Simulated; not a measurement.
# 1T FeSe2 monolayer: lattice stability ahead of a resistivity run, part 3 of 3

The plan: relax 1T FeSe2 monolayer, check its phonons, and, if the lattice is stable, compute its Eliashberg function and ρ(T).

DFT LDA, scalar-relativistic, plane waves, PAW.

So far, highest frequency, solved or plainly interpolated (cm⁻¹): step 5 (lattice stability: q 2×2×1, k 6×6×1) 305. Also lowest on path (cm⁻¹): step 5 -102.

## 6. Lattice stability: q 3×3×1, k 9×9×1

An imaginary mode on so few k-points may come from the sampling, so the phonons are repeated with another q and k mesh.

input.yaml

```yaml
crystal:
  lattice:
    - [3.2420047029, 0.0, 0.0]
    - [-1.6210023515, 2.8076584319, 0.0]
    - [0.0, 0.0, 30.4799998448]
  atoms:
    - { symbol: Fe, position: [0.0, 0.0, 0.2680446208], spin: 1.48 }
    - { symbol: Se, position: [0.3333333333, 0.6666666667, 0.314476765] }
    - { symbol: Se, position: [0.6666666667, 0.3333333333, 0.2216124766] }
  periodic: [true, true, false]
kpoints:
  mp_grid: { grid: [9, 9, 1] }
hamiltonian:
  xc: lda
scf:
  occupations: { method: gaussian, width: 0.15 }
output:
  eigenvalues: true
  populations: true
magnetization:
  spin_polarized: true
phonons:
  method: dfpt
  qmesh: [3, 3, 1]
  temperatures: { t_max: 1000, t_step: 50 }
  qpath:
    path:
      - [0.0, 0.0, 0.0]
      - [0.5, 0.0, 0.0]
      - [0.33333333, 0.33333333, 0.0]
      - [0.0, 0.0, 0.0]
    npoints: 10
```

Command:

```console
$ dft run input.yaml --threads 4 --pin off --max-ram 16384MiB --backend cpu --events-out ev --progress --plain --runs-dir out
```

Numbers of over 12 decimals in the logs are rounded to 6 here.

The program printed:

```text
[...]
Crystal: 3 atoms, lattice volume = 277.442 Å³
Basis set: ecut = 420 eV, 5525 PW (Γ), exchange–correlation on 48×48×432 points (8 copies of the dense FFT grid, shifted against one another)
Bands: 30, of which v1, the nominal top of the filled ones, is band 24 counted from 1 (23 counted from 0)
Symmetry: 12 space group operations
[...]
k-points: 12 of 81
[...]
Starting moments: Σ|m| = 1.48 μB on 1 of 3 sites
[...]
SCF 1 converged in 16 iterations: F = -15187.231205 eV  dr2 = 2.06e-10
[...]
k-points: 12 of 81 (irreducible under 6 space group operations, time reversal used)
[...]
SCF iter   9: F=-15187.231205 eV  HF=-15187.231205 eV  |F-HF|=2.06e-10  |Δ(HF+E_count)|=  2.73e-11  Δρ=3.68e-8 (↑1.40e-8 ↓3.68e-8)  dr2=4.06e-12  dr2_m=5.12e-13  M=1.445 μB ∫|m|=1.502 μB  ethr=1.00e-12  ⟨swp⟩=12.6  Hψ=5252  notcnv=0
SCF 2 converged in 9 iterations: F = -15187.231205 eV  dr2 = 4.06e-12
[...]
SCF converged after 9 iterations
Magnetization: 1.4450 μB (24.7225 up, 23.2775 down)
Absolute magnetization: 1.5018 μB (∫|ρ↑−ρ↓|, with the PAW one-centre terms)
[...]
Per-site moments (μB) at R_I (Å): [(1.348205, 0.967967), (0.00802393, 0.967967), (0.00802393, 0.967967)]
Free energy (F): -15187.231205 eV
[...]
Internal energy: -15187.202887 eV  (E = F + TS)
E sigma→0 (E₀):  -15187.217046 eV
Entropy (-TS):   -0.028318 eV (-9.439 meV/atom)
Fermi energy:    -5.141218 eV
[...]
--- Band table (eV; the first three rows and the last of 24) ---
  k-point 0 ↑: bands = [... 20 lower, -7.2769, -7.1597, -6.7459, -4.2611, -4.2611, -2.4431, -2.4431, -0.8270 (-0.8274°), ... 2 higher]
  k-point 1 ↑: bands = [... 20 lower, -7.3795, -6.8634, -6.7708, -5.0021, -4.4097, -3.4024, -2.6496, -0.5471 (-0.5476°), ... 2 higher]
  k-point 2 ↑: bands = [... 20 lower, -7.5289, -7.0867, -6.5294, -5.7849, -4.9127, -4.4239, -2.9307, 0.1004 (0.1000°), ... 2 higher]
  k-point 11 ↓: bands = [... 20 lower, -8.0679, -8.0679, -5.4344, -5.0102, -5.0102, -3.6100, -3.6100, 0.9192, ... 2 higher]
  ° read free of the cell's end (the report's vacuum.weakly_bound_levels)
[...]
ASR residual: 9.280e-5 → 0.000e0 eV/Å²; symmetrization residual: 1.474e-5 eV/Å²
[...]
ASR residual per site (eV/Å²): 9.28e-5 8.34e-6 2.16e-5
  Γ frequencies (cm⁻¹): 0.00 0.00 0.00 155.19 155.19 202.61 228.84 228.84 296.19
--- Phonons (arbitrary-q DFPT): 3 irreducible q on the 3×3×1 mesh ---
[...]
q = [0.0000, 0.3333, 0.0000] (star 6, 9 solved perturbations on 45 of 81 k-point pairs; hermiticity 7.36e-7, symmetrization 3.29e-10, taken by the last average 2.56e-6): -77.73 59.01 75.58 161.71 184.90 189.79 241.58 251.10 265.50
[...]
interpolated dispersion: 31 rows × 9 modes
[...]
--- Löwdin populations: 3 sites ---
  site symbol       q [e]    m [muB]
     0     Fe     15.5485     1.3736
     1     Se     16.1114     0.0406
     2     Se     16.1114     0.0406
  spilling = 0.004766 (of n_electrons = 48.000000)
```

The job ended after 6.8 min (4 threads of Arm Neoverse V1, shared host; peak memory 2.2 GiB; 26 min of CPU time).

This step gave:

- magnetization: 1.445 μB
- absolute magnetization: 1.502 μB
- site moments: 1.348, 0.008024, 0.008024 μB
- share of imaginary modes in the plain interpolation between solved wavevectors: 0.1159
- highest frequency, solved or plainly interpolated: 296.2 cm⁻¹

Solved on the 3×3×1 mesh alone; all other wavevectors are interpolated. The phonon branches at the labelled points (cm⁻¹):

```
  point  branch 1  branch 2  branch 3  branch 4  branch 5  branch 6  branch 7  branch 8  branch 9
      Γ         0         0         0       155       155       203       229       229       296
halfway       -32        44        46       159       177       187       242       250       274
      M      -115        74       111       164       182       196       237       250       260
halfway      -115        36       105       172       176       194       240       249       262
      K       -94       -94       101       177       177       192       243       243       265
halfway       -52        31        64       166       181       182       244       250       270
      Γ         0         0         0       155       155       203       229       229       296
```

The phonon branches as a text plot (rows in cm⁻¹):

```
    288 |*********                                       ********
    270 |         ********          *********************
    253 |       ************************     ************
    236 |********************************************************
    219 |
    202 |*****            ***********                        ****
    185 |     ********************** ************************
    168 |   **************************       ****************
    150 |*********                                       ********
    133 |
    116 |                   ******
     99 |               ****      ****************
     82 |             **    ***                   **
     65 |           ********   ***                  **
     48 |         ****            *                   ***
     30 |   ******                 *              ***********
     13 | ****                                           *******
     -4 |*******                                      ***  ******
    -21 |                           *          ***
    -38 |         **
    -55 |           **               *       **     **
    -73 |                             **   **     **
    -90 |             **                ***    ***
   -107 |               *****************  ****
         Γ                   M           K                      Γ
```

Lowest modes at the softest wavevector of the mesh. The modes at q = (0.333, 0.333, 0.000) (shares of kinetic energy by element, %) (negative means imaginary):

```
mode  frequency (cm⁻¹)  Fe %  Se %
   1             -94.1    55    45
   2             -94.1    55    45
   3             100.7    28    72
   4             177.1     0   100
   5             177.1     0   100
   6             192.1     0   100
```

Displacements in mode 2 (-94.1 cm⁻¹), the largest set to 1, in the home cell (x, y, z of the real part, then of the imaginary part):
```
Fe1  1.00 -0.05  0.00  0.09  0.20  0.00
Se2 -0.17  0.01 -0.06 -0.01 -0.17  0.53
Se3  0.10  0.24 -0.32  0.24 -0.10  0.16
```

Displacements in mode 6 (192.1 cm⁻¹), the largest set to 1, in the home cell (x, y, z of the real part, then of the imaginary part):
```
Fe1  0.00  0.00  0.00  0.00  0.00  0.00
Se2 -0.50 -0.87  0.00 -0.87  0.50  0.00
Se3 -0.50 -0.87  0.00  0.87 -0.50  0.00
```

The modes has structure finer than the step of the table below, so its rows give means over 10 cm⁻¹, whole bins alone (the curve runs from -125 to 315 cm⁻¹). Peaks (cm⁻¹: height): Fe -111.5: 0.0143, 101.8: 0.00989, 243.1: 0.0721, 262.5: 0.0513; Se 32.6: 0.0220, 101.8: 0.0244, 182.1: 0.0927, 248.6: 0.0539, 262.5: 0.0219.

Phonopy on the run's constants, 21x21x1 mesh, Gaussian sigma 3.1 cm⁻¹. Modes against wavenumber; means over each step; values in 1/cm⁻¹/cell:

```
wavenumber (cm⁻¹)       Fe       Se
             -120  0.00320  0.00254
             -110   0.0131   0.0105
             -100  0.00846  0.00712
              -90  0.00473  0.00429
              -80  0.00411  0.00392
              -70  0.00336  0.00340
              -60  0.00311  0.00335
              -50  0.00313  0.00351
              -40  0.00221  0.00272
              -30  0.00170  0.00225
              -20  0.00129  0.00215
              -10  0.00232  0.00558
                0  0.00114  0.00224
               10  0.00341  0.00706
               20  0.00582   0.0130
               30  0.00815   0.0195
               40  0.00627   0.0152
               50  0.00591   0.0134
               60  0.00492   0.0117
               70  0.00500   0.0120
               80  0.00285  0.00731
               90  0.00360  0.00906
              100  0.00808   0.0199
              110  0.00342  0.00837
              120   1.0e-4   2.5e-4
              130        0        0
              140        0   8.0e-6
              150   4.5e-6  0.00637
              160   1.1e-4   0.0473
              170   5.4e-4   0.0628
              180  0.00185   0.0879
              190  0.00125   0.0751
              200   2.2e-4   0.0163
              210   5.6e-6   1.9e-4
              220   2.4e-4   8.8e-5
              230  0.00947  0.00421
              240   0.0584   0.0361
              250   0.0453   0.0418
              260   0.0346   0.0165
              270   0.0226  0.00887
              280  0.00876  0.00320
              290  0.00585  0.00211
              300  0.00122   4.3e-4
              310   3.6e-6   9.0e-7
```

No LO-TO term; unit eigenvectors of the mass-weighted matrix. Modes at Γ, with each element's share of the kinetic energy:

```
mode  frequency (cm⁻¹)  symmetry  Fe %  Se %
   1               0.0   unnamed    26    74
   2               0.0   unnamed    26    74
   3               0.0   unnamed    26    74
   4             155.2        Eg     0   100
   5             155.2        Eg     0   100
   6             202.6       A1g     0   100
   7             228.8        Eu    74    26
   8             228.8        Eu    74    26
   9             296.2       A2u    74    26
```

Displacements in mode 5 (155.2 cm⁻¹), the largest set to 1:
```
Fe1  0.00  0.00  0.00
Se2 -1.00 -0.76  0.00
Se3  1.00  0.76  0.00
```

Displacements in mode 6 (202.6 cm⁻¹), the largest set to 1:
```
Fe1  0.00  0.00  0.00
Se2  0.00  0.00  1.00
Se3  0.00  0.00 -1.00
```

Among the solved wavevectors the lowest mode, translations apart, is -94.1 cm⁻¹, imaginary.

## 7. What came out

| Item | Value |
| --- | --- |
| phonon run of the rows without a label of their own | LDA, q 3×3×1, k 9×9×1 |
| softest mode on the q mesh | -94.1 cm⁻¹ at q = (0.333, 0.333, 0) |
| highest frequency, solved or plainly interpolated | 296 cm⁻¹ |

**Reading.** The lattice is dynamically unstable at this level: a mode at q = (0.333, 0.333, 0) is imaginary, 94.1i cm⁻¹, so no harmonic coupling constant or resistivity is defined for this structure. These meshes are coarse, and single modes of a metal can move by tens of cm⁻¹ with the k mesh. The coarser mesh found an imaginary mode at another wavevector, which this mesh lacks. The magnetic order is the one that this small cell was started in and need not be the ground state. The structure was built by hand as an ordered model, and its stability against other phases was not tested.

[Logs are printed without paths, hosts, clocks, repeated set-up lines and the standing remarks that a program may print on its own settings, such as how far it seeks lower states.]

[Hosts, paths, dates, database ids (printed as entryN), source tags and the programs' standing remarks are cut or masked in the printed files.]
